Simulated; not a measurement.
# Au(100) / 3.5 Å vacuum / Cr(100) under bias

Wanted: I(V), the biased transmission and the potential profile of Au(100) / 3.5 Å vacuum / Cr(100).

Program: an electronic-structure code. Level of theory: plane-wave DFT, PBE, PAW files; density and current solved under bias between two reservoirs (Landauer), atoms on ideal sites; PAW set soft_1. Results are calculated unless marked as measured.

### 1. Starting point

The cell holds 29 atoms: 12 Au and 17 Cr. Cell: a = 2.884 Å, b = 2.884 Å, c = 63.004 Å, α = 90.0°, β = 90.0°, γ = 90.0°. It derives from Au and Cr. Regions: left lead, 12 atoms (12 Au); right lead, 17 atoms (17 Cr). Vacuum lies along c.

### 2. Current against voltage

The density is solved on a 7×7 mesh with one point along the slab's normal, since vacuum closes the cell; the transmission takes a finer 14×14 mesh, because tunnelling weighs small parts of the zone. The current is taken at 300 K, and the energy step of 0.036 eV resolves that Fermi function; the density is filled with the wider smearing of 0.1 eV, which the coarser mesh needs. The outer part of each lead acts as a reservoir. Both signs of the bias are run because the two electrodes differ.

Input file input.yaml:

```yaml
crystal:
  lattice:
    - [2.8837582304, 0.0, 0.0]
    - [0.0, 2.8837582304, 0.0]
    - [0.0, 0.0, 63.0038434813]
  atoms:
    - { symbol: Au, position: [0.0, 0.0, 0.1111043329] }
    - { symbol: Au, position: [0.5, 0.5, 0.1434694219] }
    - { symbol: Au, position: [0.0, 0.0, 0.1758345108] }
    - { symbol: Au, position: [0.5, 0.5, 0.2081995998] }
    - { symbol: Au, position: [0.0, 0.0, 0.2405646888] }
    - { symbol: Au, position: [0.5, 0.5, 0.2729297778] }
    - { symbol: Au, position: [0.0, 0.0, 0.3052948667] }
    - { symbol: Au, position: [0.5, 0.5, 0.3376599557] }
    - { symbol: Au, position: [0.0, 0.0, 0.3700250447] }
    - { symbol: Au, position: [0.5, 0.5, 0.4023901337] }
    - { symbol: Au, position: [0.0, 0.0, 0.4347552226] }
    - { symbol: Au, position: [0.5, 0.5, 0.4671203116] }
    - { symbol: Cr, position: [0.5, 0.5, 0.5226724781] }
    - { symbol: Cr, position: [0.0, 0.0, 0.5455614274] }
    - { symbol: Cr, position: [0.5, 0.5, 0.5684503767] }
    - { symbol: Cr, position: [0.0, 0.0, 0.591339326] }
    - { symbol: Cr, position: [0.5, 0.5, 0.6142282753] }
    - { symbol: Cr, position: [0.0, 0.0, 0.6371172246] }
    - { symbol: Cr, position: [0.5, 0.5, 0.660006174] }
    - { symbol: Cr, position: [0.0, 0.0, 0.6828951233] }
    - { symbol: Cr, position: [0.5, 0.5, 0.7057840726] }
    - { symbol: Cr, position: [0.0, 0.0, 0.7286730219] }
    - { symbol: Cr, position: [0.5, 0.5, 0.7515619712] }
    - { symbol: Cr, position: [0.0, 0.0, 0.7744509205] }
    - { symbol: Cr, position: [0.5, 0.5, 0.7973398698] }
    - { symbol: Cr, position: [0.0, 0.0, 0.8202288192] }
    - { symbol: Cr, position: [0.5, 0.5, 0.8431177685] }
    - { symbol: Cr, position: [0.0, 0.0, 0.8660067178] }
    - { symbol: Cr, position: [0.5, 0.5, 0.8888956671] }
kpoints:
  mp_grid: { grid: [7, 7, 1] }
hamiltonian:
  xc: pbe
  pseudopotentials: { kind: paw, paw: { folder: soft_1 } }
scf:
  occupations: { method: fermi_dirac, width: 0.1 }
  max_iter: 80
output:
  current_voltage:
    leads: [[5, 7], [19, 21]]
    bias: [0.3, -0.3, 0.6, -0.6]
    kmesh: [14, 14]
    de: 0.036
    electrode_ends: [11, 12]
  write_potential: true
  write_density: true
  volumetric_format: npy
  elf: true
```

The run is started by

```sh
$ dft run input.yaml --threads 4 --pin off --max-ram 15360MiB --backend cpu --events-out ev --progress --plain --runs-dir out
```

Numbers of over 12 decimals in the logs are rounded to 6 here.

Output:

```text
Engine: dft, aarch64-unknown-linux-gnu
Pseudopotentials: kind: paw
Pseudopotential: Au, paw, valence charge 19, recommended cutoff 420 eV (normal), soft_1/Au.paw
Pseudopotential: Cr, paw, valence charge 14, recommended cutoff 420 eV (normal), soft_1/Cr.paw
Functional definition: PBE
  parameter kappa = 0.804
  parameter beta = 0.066725
  exchange = pbe_x(kappa = kappa, mu = beta*pi^2/3)
  correlation = pbe_c(beta = beta)
Crystal: 29 atoms, lattice volume = 523.944 Å³
Basis set: ecut = 420 eV, 10191 PW (Γ)
Bands: 280, of which v1, the nominal top of the filled ones, is band 233 counted from 1 (232 counted from 0)
Symmetry: 8 space group operations
Space group: P4mm (ITA 99), of the structure as read, at distance tolerance 8.1e-5 Å
k-points: 10 of 49
Non-local potential: Au, projectors of the file, l = 0: 3, l = 1: 2, l = 2: 2, l = 3: 1
Non-local potential: Cr, projectors of the file, l = 0: 3, l = 1: 2, l = 2: 3, l = 3: 1
PAW form: soft (Blöchl's): semilocal exchange-correlation on the pseudo side does not see the compensation charge
PAW one-centre angular grid: Au, 590 points (default); XC on 64 Gauss nodes
PAW one-centre angular grid: Cr, 590 points (default); XC on 64 Gauss nodes
Initial density: superposition of atomic densities (neutral atoms: chi_scale 0, normalization atom)
Initial wavefunctions: pseudopotential atomic-orbital guess
Functional: x = pbe(κ = 0.804, μ = 0.219515), c = pbe(β = 0.066725)
SCF iter   1: F=—  HF=-215274.156259 eV  |F-HF|=—  |Δ(HF+E_count)|=         —  Δρ=1.52e-1  dr2=1.01e4  ethr=3.10e-3  ⟨swp⟩=6.6  Hψ=10018  notcnv=0  defer=1
preconditioner: auto → LDOS  [metal: Δε(μ)=0.020 eV  Ē_g=4.405 eV  σ=0.100 eV  W_gap=0.05  n_scr=176 (ndim 8)  ℏωp=24.8 eV  f_vac=0.190  D(μ)=45.24/eV (n_scr^D=542)  β→1.0]
SCF iter   2: F=—  HF=-215310.901830 eV  |F-HF|=—  |Δ(HF+E_count)|=    3.67e1  Δρ=3.08e-1  dr2=3.03e3  ethr=3.10e-3  ⟨swp⟩=4.2  Hψ=7788  notcnv=0  defer=11
SCF iter   3: F=—  HF=-215241.767966 eV  |F-HF|=—  |Δ(HF+E_count)|=    6.91e1  Δρ=1.21e-1  dr2=1.56e3  ethr=3.10e-3  ⟨swp⟩=3.1  Hψ=7119  notcnv=0  defer=20
SCF iter   4: F=—  HF=-215234.855519 eV  |F-HF|=—  |Δ(HF+E_count)|=    6.91e0  Δρ=6.42e-2  dr2=7.44e2  ethr=3.10e-3  ⟨swp⟩=2.6  Hψ=4474  notcnv=0  defer=19
SCF iter   5: F=—  HF=-215232.183168 eV  |F-HF|=—  |Δ(HF+E_count)|=    2.67e0  Δρ=2.91e-2  dr2=2.27e2  ethr=3.10e-3  ⟨swp⟩=3.1  Hψ=4483  notcnv=0  defer=14
SCF iter   6: F=—  HF=-215231.655372 eV  |F-HF|=—  |Δ(HF+E_count)|=   5.28e-1  Δρ=1.82e-2  dr2=7.17e1  ethr=3.10e-3  ⟨swp⟩=2.6  Hψ=3644  notcnv=0  defer=12
SCF iter   7: F=—  HF=-215231.587479 eV  |F-HF|=—  |Δ(HF+E_count)|=   6.79e-2  Δρ=1.24e-2  dr2=8.24e0  ethr=3.10e-3  ⟨swp⟩=2.8  Hψ=3698  notcnv=0  defer=9
SCF iter   8: F=—  HF=-215231.500641 eV  |F-HF|=—  |Δ(HF+E_count)|=   8.68e-2  Δρ=5.29e-3  dr2=4.84e-1  ethr=1.77e-3  ⟨swp⟩=2.5  Hψ=4145  notcnv=0  defer=7
SCF iter   9: F=—  HF=-215231.497836 eV  |F-HF|=—  |Δ(HF+E_count)|=   2.80e-3  Δρ=3.26e-3  dr2=1.96e-1  ethr=1.04e-4  ⟨swp⟩=2.0  Hψ=4158  notcnv=0  defer=7
SCF iter  10: F=—  HF=-215231.500223 eV  |F-HF|=—  |Δ(HF+E_count)|=   2.39e-3  Δρ=1.34e-3  dr2=4.12e-2  ethr=4.20e-5  ⟨swp⟩=1.7  Hψ=2914  notcnv=0  defer=7
SCF iter  11: F=—  HF=-215231.501479 eV  |F-HF|=—  |Δ(HF+E_count)|=   1.26e-3  Δρ=4.08e-4  dr2=1.20e-2  ethr=8.83e-6  ⟨swp⟩=2.0  Hψ=3474  notcnv=0  defer=7
SCF iter  12: F=—  HF=-215231.501793 eV  |F-HF|=—  |Δ(HF+E_count)|=   3.14e-4  Δρ=3.04e-4  dr2=8.45e-4  ethr=2.58e-6  ⟨swp⟩=2.0  Hψ=3452  notcnv=0  defer=7
SCF iter  13: F=—  HF=-215231.501832 eV  |F-HF|=—  |Δ(HF+E_count)|=   3.92e-5  Δρ=9.26e-5  dr2=1.77e-4  ethr=1.81e-7  ⟨swp⟩=2.0  Hψ=3768  notcnv=0  defer=7
SCF iter  14: F=—  HF=-215231.501855 eV  |F-HF|=—  |Δ(HF+E_count)|=   2.28e-5  Δρ=4.80e-5  dr2=3.68e-5  ethr=3.79e-8  ⟨swp⟩=1.8  Hψ=3208  notcnv=0  defer=7
SCF iter  15: F=—  HF=-215231.501790 eV  |F-HF|=—  |Δ(HF+E_count)|=   6.54e-5  Δρ=4.48e-5  dr2=1.80e-5  ethr=7.89e-9  ⟨swp⟩=2.1  Hψ=3688  notcnv=0  defer=7
SCF iter  16: F=—  HF=-215231.501789 eV  |F-HF|=—  |Δ(HF+E_count)|=   5.75e-7  Δρ=9.49e-6  dr2=2.73e-6  ethr=3.87e-9  ⟨swp⟩=2.0  Hψ=3584  notcnv=0  defer=7
SCF iter  17: F=—  HF=-215231.501790 eV  |F-HF|=—  |Δ(HF+E_count)|=   2.79e-7  Δρ=1.14e-5  dr2=1.12e-6  ethr=5.86e-10  ⟨swp⟩=2.2  Hψ=3922  notcnv=0  defer=7
SCF iter  18: F=—  HF=-215231.501790 eV  |F-HF|=—  |Δ(HF+E_count)|=   4.32e-8  Δρ=4.82e-6  dr2=1.66e-7  ethr=2.40e-10  ⟨swp⟩=2.1  Hψ=3581  notcnv=0  defer=7
SCF iter  19: F=-215231.501790 eV  HF=-215231.501790 eV  |F-HF|=4.18e-8  |Δ(HF+E_count)|=   2.17e-8  Δρ=2.59e-6  dr2=5.07e-8  ethr=2.15e-11  ⟨swp⟩=6.6  Hψ=7350  notcnv=0
SCF 1 converged in 19 iterations: F = -215231.501790 eV  dr2 = 5.07e-8
  greatest PAW one-centre occupation: 1.000 electrons in one spin orbital (limit 2), on the Cr atom at site 16 (counted from 0), in its partial waves of l = 0
bias +0 V, iteration  1: dr2 3.66e-1 eV, mean Fermi level 14.2724 eV
bias +0 V, iteration  2: dr2 1.22e-2 eV, mean Fermi level 14.2779 eV
bias +0 V, iteration  3: dr2 1.05e-3 eV, mean Fermi level 14.2781 eV
bias +0 V, iteration  4: dr2 2.49e-4 eV, mean Fermi level 14.2797 eV
bias +0 V, iteration  5: dr2 2.09e-5 eV, mean Fermi level 14.2800 eV
bias +0 V, iteration  6: dr2 5.45e-6 eV, mean Fermi level 14.2802 eV
bias +0 V, iteration  7: dr2 2.42e-7 eV, mean Fermi level 14.2804 eV
bias +0 V, iteration  8: dr2 5.52e-8 eV, mean Fermi level 14.2804 eV
bias +0.3 V, iteration  1: dr2 3.86e1 eV, mean Fermi level 14.3722 eV
bias +0.3 V, iteration  2: dr2 7.81e0 eV, mean Fermi level 14.3219 eV
bias +0.3 V, iteration  3: dr2 1.30e-1 eV, mean Fermi level 14.2905 eV
bias +0.3 V, iteration  4: dr2 4.23e-3 eV, mean Fermi level 14.2848 eV
bias +0.3 V, iteration  5: dr2 1.75e-3 eV, mean Fermi level 14.2841 eV
bias +0.3 V, iteration  6: dr2 8.03e-4 eV, mean Fermi level 14.2839 eV
bias +0.3 V, iteration  7: dr2 1.19e-4 eV, mean Fermi level 14.2837 eV
bias +0.3 V, iteration  8: dr2 6.15e-6 eV, mean Fermi level 14.2835 eV
bias +0.3 V, iteration  9: dr2 1.01e-6 eV, mean Fermi level 14.2835 eV
bias +0.3 V, iteration 10: dr2 2.04e-7 eV, mean Fermi level 14.2834 eV
bias +0.3 V, iteration 11: dr2 7.85e-8 eV, mean Fermi level 14.2834 eV
bias -0.3 V, iteration  1: dr2 5.25e-1 eV, mean Fermi level 14.2786 eV
bias -0.3 V, iteration  2: dr2 5.00e-2 eV, mean Fermi level 14.2808 eV
bias -0.3 V, iteration  3: dr2 7.29e-3 eV, mean Fermi level 14.2802 eV
bias -0.3 V, iteration  4: dr2 1.68e-3 eV, mean Fermi level 14.2805 eV
bias -0.3 V, iteration  5: dr2 1.54e-5 eV, mean Fermi level 14.2804 eV
bias -0.3 V, iteration  6: dr2 2.19e-6 eV, mean Fermi level 14.2804 eV
bias -0.3 V, iteration  7: dr2 1.22e-6 eV, mean Fermi level 14.2804 eV
bias -0.3 V, iteration  8: dr2 6.43e-7 eV, mean Fermi level 14.2804 eV
bias -0.3 V, iteration  9: dr2 2.60e-8 eV, mean Fermi level 14.2805 eV
bias +0.6 V, iteration  1: dr2 2.75e0 eV, mean Fermi level 14.2877 eV
bias +0.6 V, iteration  2: dr2 9.90e-1 eV, mean Fermi level 14.2876 eV
bias +0.6 V, iteration  3: dr2 5.78e-2 eV, mean Fermi level 14.2882 eV
bias +0.6 V, iteration  4: dr2 4.48e-3 eV, mean Fermi level 14.2874 eV
bias +0.6 V, iteration  5: dr2 4.02e-4 eV, mean Fermi level 14.2866 eV
bias +0.6 V, iteration  6: dr2 3.82e-5 eV, mean Fermi level 14.2866 eV
bias +0.6 V, iteration  7: dr2 1.55e-5 eV, mean Fermi level 14.2865 eV
bias +0.6 V, iteration  8: dr2 3.43e-6 eV, mean Fermi level 14.2864 eV
bias +0.6 V, iteration  9: dr2 2.27e-7 eV, mean Fermi level 14.2864 eV
bias +0.6 V, iteration 10: dr2 8.48e-8 eV, mean Fermi level 14.2864 eV
bias -0.6 V, iteration  1: dr2 3.10e0 eV, mean Fermi level 14.2783 eV
bias -0.6 V, iteration  2: dr2 7.93e-1 eV, mean Fermi level 14.2835 eV
bias -0.6 V, iteration  3: dr2 1.05e-1 eV, mean Fermi level 14.2809 eV
bias -0.6 V, iteration  4: dr2 2.66e-2 eV, mean Fermi level 14.2820 eV
bias -0.6 V, iteration  5: dr2 8.75e-4 eV, mean Fermi level 14.2813 eV
bias -0.6 V, iteration  6: dr2 1.16e-4 eV, mean Fermi level 14.2813 eV
bias -0.6 V, iteration  7: dr2 2.33e-5 eV, mean Fermi level 14.2812 eV
bias -0.6 V, iteration  8: dr2 6.90e-6 eV, mean Fermi level 14.2812 eV
bias -0.6 V, iteration  9: dr2 4.64e-7 eV, mean Fermi level 14.2812 eV
bias -0.6 V, iteration 10: dr2 2.21e-7 eV, mean Fermi level 14.2812 eV
bias -0.6 V, iteration 11: dr2 1.43e-7 eV, mean Fermi level 14.2812 eV
bias -0.6 V, iteration 12: dr2 1.31e-8 eV, mean Fermi level 14.2812 eV
transmission: 105 of 1044 steps passed
transmission: 213 of 1044 steps passed
[...]
transmission: 1044 of 1044 steps passed
WARN: The output density's exchange-correlation potential varies sharply where the density is thin. Do not read a vacuum level from v_tot or v_xc, or from such a field of the output density. On a cell that repeats whose density bears no net charge and no dipole along the vacuum's axis use v_es (v_loc + v_h of the components); under efield.dipole_correction with no amplitude use v_es + v_field, which holds any externa [...]
SCF converged after 19 iterations
Free energy (F): -215231.501790 eV
Harris-Foulkes:  -215231.501790 eV  (|F-HF|=4.18e-8)
Internal energy: -215230.804235 eV  (E = F + TS)
E sigma→0 (E₀):  -215231.153012 eV
Entropy (-TS):   -0.697554 eV (-24.054 meV/atom)
Fermi energy:    14.270554 eV
--- Per-component energies (eV) ---
  E_band       = -7566.688752
  E_kinetic    = 12068.741496
  E_local      = -870342.696334  (includes V_loc(G=0)·N_el)
  E_nonlocal   = 1891.532683
  E_hartree    = 431897.449451
  E_xc         = -4551.515579
  E_vxc        = -5642.149775  (∫ρ·V_xc dr)
  E_paw        = -137492.932005  (= ΣΔE_a)
  E_vpaw       = -9337.087315  (= ΣTr[D̂ρ^β])
  E_aug_tail   = 0.035173  (compensation charges beyond the density's cutoff)
  E_ewald      = 351298.580880
  E_smearing   = -0.697554  (= −TS)
  E_closure    = -0.000000  (closes the sum)
  Σ components = -215231.501790   (vs F -215231.501790, Δ=0.00e0)
--- Band table (eV; the first three rows and the last of 10) ---
  k-point 0: bands = [... 229 lower, 13.6776, 13.6790, 13.6790, 13.7985, 13.8386, 13.8386, 13.9950, 14.0158, ... 43 higher]
  k-point 1: bands = [... 229 lower, 13.7573, 13.8129, 13.8575, 13.9948, 14.0190, 14.0813, 14.2729, 14.2828, ... 43 higher]
  k-point 2: bands = [... 229 lower, 13.6764, 13.7640, 13.8840, 13.9317, 14.1980, 14.1996, 14.3715, 14.5365, ... 43 higher]
  k-point 9: bands = [... 229 lower, 15.1828, 15.1913, 15.2231, 15.2977, 15.3621, 15.3892, 15.3942, 15.4514, ... 43 higher]
--- Current–voltage curve ---
  leads      : [5, 7] from 7.00 to 29.43 and [19, 21] from 32.93 to 56.00 Å, reservoirs outside 21.27 and 41.32
  electrodes : end at 29.43 and 32.93 Å
  density    : 368 bands, filled at a thermal energy of 1.000e-1 eV; current at 300 K
  bias (V)   current (A)   every other point   every other energy   edges, levels   drop (V)   electrons moved   misfit (meV)   iterations
        +0      0.0000e0            0.0000e0             0.0000e0        0.0000e0     +0.000            0.00e0          153.8   8
      +0.3     4.1498e-6           5.5496e-6            4.1409e-6       5.6772e-9     +0.228           1.91e-3          150.8   11
      -0.3    -4.0290e-6          -3.9548e-6           -4.0282e-6       1.3691e-9     -0.245          -1.88e-3          154.0   9
      +0.6     9.0684e-6           1.0680e-5            9.0734e-6       1.5276e-7     +0.461           4.23e-3          145.4   10
      -0.6    -8.3553e-6          -8.3408e-6           -8.3448e-6       4.4917e-9     -0.497          -4.47e-3          151.6   12
  At 0 V the conductance is 1.2082e-5 S, 1.4529e14 S/m².
```

Run time: 18 min. Hardware: 4 threads of Arm Neoverse V2, shared host; peak memory 5 GiB.

The column dr2 measures how far the density is from self-consistency, as an energy; F and HF (Harris–Foulkes) agree once it is small.

This run has no spin polarisation, although Cr can carry a moment.

This step gave:

```
free energy                               : -215231.5018 eV
energy at zero smearing                   : -215231.1530 eV
Fermi energy                              : 14.27 eV
conductance at 0 V                        : 1.45e14 S/m²
conductance at 0 V per cell               : 0.1559 G₀
current at 0.3 V                          : 4.15e-6 A
voltage drop at 0.3 V                     : 0.2275 V
current at -0.3 V                         : -4.03e-6 A
voltage drop at -0.3 V                    : -0.2449 V
current at 0.6 V                          : 9.07e-6 A
voltage drop at 0.6 V                     : 0.4610 V
current at -0.6 V                         : -8.36e-6 A
voltage drop at -0.6 V                    : -0.4974 V
cell area                                 : 8.316 Å²
I/V at the lowest positive bias, per cell : 0.1785 G₀
```

Cell area 8.316 Å². Table of current through one cell, I by bias:

| bias (V) | current through one cell, I (μA) |
| --- | --- |
| -0.600 | -8.36 |
| -0.300 | -4.03 |
| 0.000 | 0 |
| 0.300 | 4.15 |
| 0.600 | 9.07 |

Curves for up to five of the biases; the window between the two Fermi levels is ±V/2. Transmission per spin, zone mean against energy, zero at the mean Fermi level; read off at these points:

| energy (eV) | 0 V | 0.3 V | -0.3 V | 0.6 V | -0.6 V |
| --- | --- | --- | --- | --- | --- |
| -0.576 | - | - | - | 0.125 | 0.230 |
| -0.504 | - | - | - | 0.146 | 0.178 |
| -0.396 | - | 0.155 | 0.153 | 0.155 | 0.153 |
| -0.324 | - | 0.152 | 0.156 | 0.156 | 0.157 |
| -0.252 | 0.159 | 0.163 | 0.150 | 0.153 | 0.178 |
| -0.216 | 0.168 | 0.161 | 0.156 | 0.142 | 0.176 |
| -0.180 | 0.162 | 0.154 | 0.185 | 0.138 | 0.153 |
| -0.072 | 0.161 | 0.139 | 0.161 | 0.200 | 0.194 |
| 0.000 | 0.151 | 0.198 | 0.178 | 0.194 | 0.167 |
| 0.072 | 0.174 | 0.200 | 0.179 | 0.203 | 0.182 |
| 0.144 | 0.224 | 0.199 | 0.166 | 0.232 | 0.186 |
| 0.180 | 0.202 | 0.210 | 0.155 | 0.226 | 0.191 |
| 0.252 | 0.195 | 0.218 | 0.212 | 0.233 | 0.186 |
| 0.324 | - | 0.228 | 0.204 | 0.273 | 0.161 |
| 0.396 | - | 0.259 | 0.204 | 0.272 | 0.203 |
| 0.504 | - | - | - | 0.285 | 0.189 |
| 0.576 | - | - | - | 0.308 | 0.191 |

Table of open channels of the leads at 0 V, zone mean by energy, zero at the Fermi level:

| energy (eV) | channels left | channels right |
| --- | --- | --- |
| -0.288 | 0.883 | 1.23 |
| -0.252 | 0.862 | 1.19 |
| -0.216 | 0.862 | 1.23 |
| -0.180 | 0.883 | 1.23 |
| -0.144 | 0.903 | 1.23 |
| -0.108 | 0.903 | 1.21 |
| -0.072 | 0.903 | 1.26 |
| -0.036 | 0.903 | 1.26 |
| 0.000 | 0.944 | 1.34 |
| 0.036 | 0.944 | 1.34 |
| 0.072 | 0.944 | 1.36 |
| 0.108 | 0.944 | 1.44 |
| 0.144 | 0.944 | 1.52 |
| 0.180 | 0.944 | 1.56 |
| 0.216 | 0.944 | 1.56 |
| 0.252 | 0.944 | 1.64 |
| 0.288 | 0.985 | 1.72 |

Hartree potential energy less that at 0 V, planar mean against z:

| z (Å) | 0.3 V (eV) | -0.3 V (eV) | 0.6 V (eV) | -0.6 V (eV) |
| --- | --- | --- | --- | --- |
| 0 | -0.0109 | 0.00929 | -0.0191 | 0.0212 |
| 5 | 0.125 | -0.127 | 0.257 | -0.252 |
| 10 | 0.141 | -0.139 | 0.287 | -0.282 |
| 15 | 0.122 | -0.125 | 0.248 | -0.256 |
| 20 | 0.115 | -0.119 | 0.232 | -0.241 |
| 25 | 0.107 | -0.116 | 0.216 | -0.236 |
| 30 | 0.103 | -0.112 | 0.211 | -0.230 |
| 35 | -0.0698 | 0.0669 | -0.154 | 0.137 |
| 40 | -0.114 | 0.126 | -0.232 | 0.258 |
| 45 | -0.129 | 0.138 | -0.257 | 0.279 |
| 50 | -0.142 | 0.146 | -0.285 | 0.294 |
| 55 | -0.147 | 0.150 | -0.294 | 0.301 |
| 60 | -0.0937 | 0.0942 | -0.186 | 0.190 |

ELF in the ca plane at fractional y = 0.500, with atoms of Au and Cr within 0.2 Å of it. It is the smooth field of the valence electrons, not physical close to the nuclei.

Ten even steps from '0' (0.08) to '9' (0.88), each cell a mean:
```
11111221111111111222100011113443432124444321
11112443211111123443210000121244311112443111
00124565421001235654321002674134126641341266
00125686421000246875321004896123038961130389
00124676421001245765321003786123137861231378
11123454311101134544211001342134213321342233
11112232111111112332110000011344421013444210
11111111111111111111100012234433443344434433
```
Columns run along c (16.0 Å, from fractional 0.37 to 0.62 of the cell), rows up along a (2.9 Å). Atoms in or near the plane, at fractional coordinates: Au at (0.40, 0.50), Au at (0.47, 0.50), Cr at (0.52, 0.50), Cr at (0.57, 0.50), Cr at (0.61, 0.50).

Electrostatic potential energy in the ca plane at fractional y = 0.500, with atoms of Au and Cr within 0.2 Å of it. With pseudopotentials it is smooth inside the atoms' cores, unlike the true potential.

Ten even steps from '0' (-33 eV) to '9' (18 eV), each cell a mean:
```
99999888999999998889999999889999998899999988
99997435799999985347999997556899975568999754
99984001489999851003899984223699842236998422
99972000389999830002799973342589733425897334
99972000389999840002799973332589833325997333
99985212699999973125899986334799863347998633
99998767899999997678999998778999987789999877
99999999999999999999999999999999999999999999
```
Columns run along c (16.0 Å, from fractional 0.37 to 0.62 of the cell; values clipped at the 3rd and 97th percentile), rows up along a (2.9 Å). Atoms in or near the plane, at fractional coordinates: Au at (0.40, 0.50), Au at (0.47, 0.50), Cr at (0.52, 0.50), Cr at (0.57, 0.50), Cr at (0.61, 0.50).

Valence density in the ca plane at fractional y = 0.500, with atoms of Au and Cr within 0.2 Å of it. It is the smooth field of the valence electrons, not physical close to the nuclei.

Ten even steps from '0' (0 e/Å³) to '9' (18 e/Å³), each cell a mean:
```
00000000000000000000000000000000000000000000
00000010000000000100000000000000000000000000
00001342000000002431000000341000003410000034
00002574100000014752000001694000017940000179
00001464100000013641000001573000015730000157
00000121000000001220000000110000001100000011
00000000000000000000000000000000000000000000
00000000000000000000000000000000000000000000
```
Columns run along c (16.0 Å, from fractional 0.37 to 0.62 of the cell), rows up along a (2.9 Å). Atoms in or near the plane, at fractional coordinates: Au at (0.40, 0.50), Au at (0.47, 0.50), Cr at (0.52, 0.50), Cr at (0.57, 0.50), Cr at (0.61, 0.50).

The biased cycles converged, and the potential of a lead differs from one period to the next by at most 154 meV, more than the few hundredths of an eV wanted.

By hand: at 0.6 V the transmission averages 0.196 per spin between −V/2 and V/2, so I ≈ G0 T V = 7.748×10⁻⁵ S × 0.196 × 0.6 V = 9.1e-6 A, against 9.1e-6 A from the program's sum.

### 3. Differences of the sweep

This step: plane-wave DFT, PBE, PAW files; density and current solved under bias between two reservoirs (Landauer), differences of the sweep; PAW set soft_1.

The dI/dV by differences by bias:

| bias (V) | dI/dV by differences (G0 a cell) |
| --- | --- |
| -0.450 | 0.186 |
| -0.150 | 0.173 |
| 0.150 | 0.179 |
| 0.450 | 0.212 |

Rectification, by row:

| \|V\| (V) | I(+V) / \|I(-V)\| |
| --- | --- |
| 0.3 | 1.03 |
| 0.6 | 1.085 |

(Continued in part 2 of 2.)

[Logs are printed without paths, hosts, clocks, repeated set-up lines and the standing remarks that a program may print on its own settings, such as how far it seeks lower states.]

[Hosts, paths, dates, database ids (printed as entryN), source tags and the programs' standing remarks are cut or masked in the printed files.]
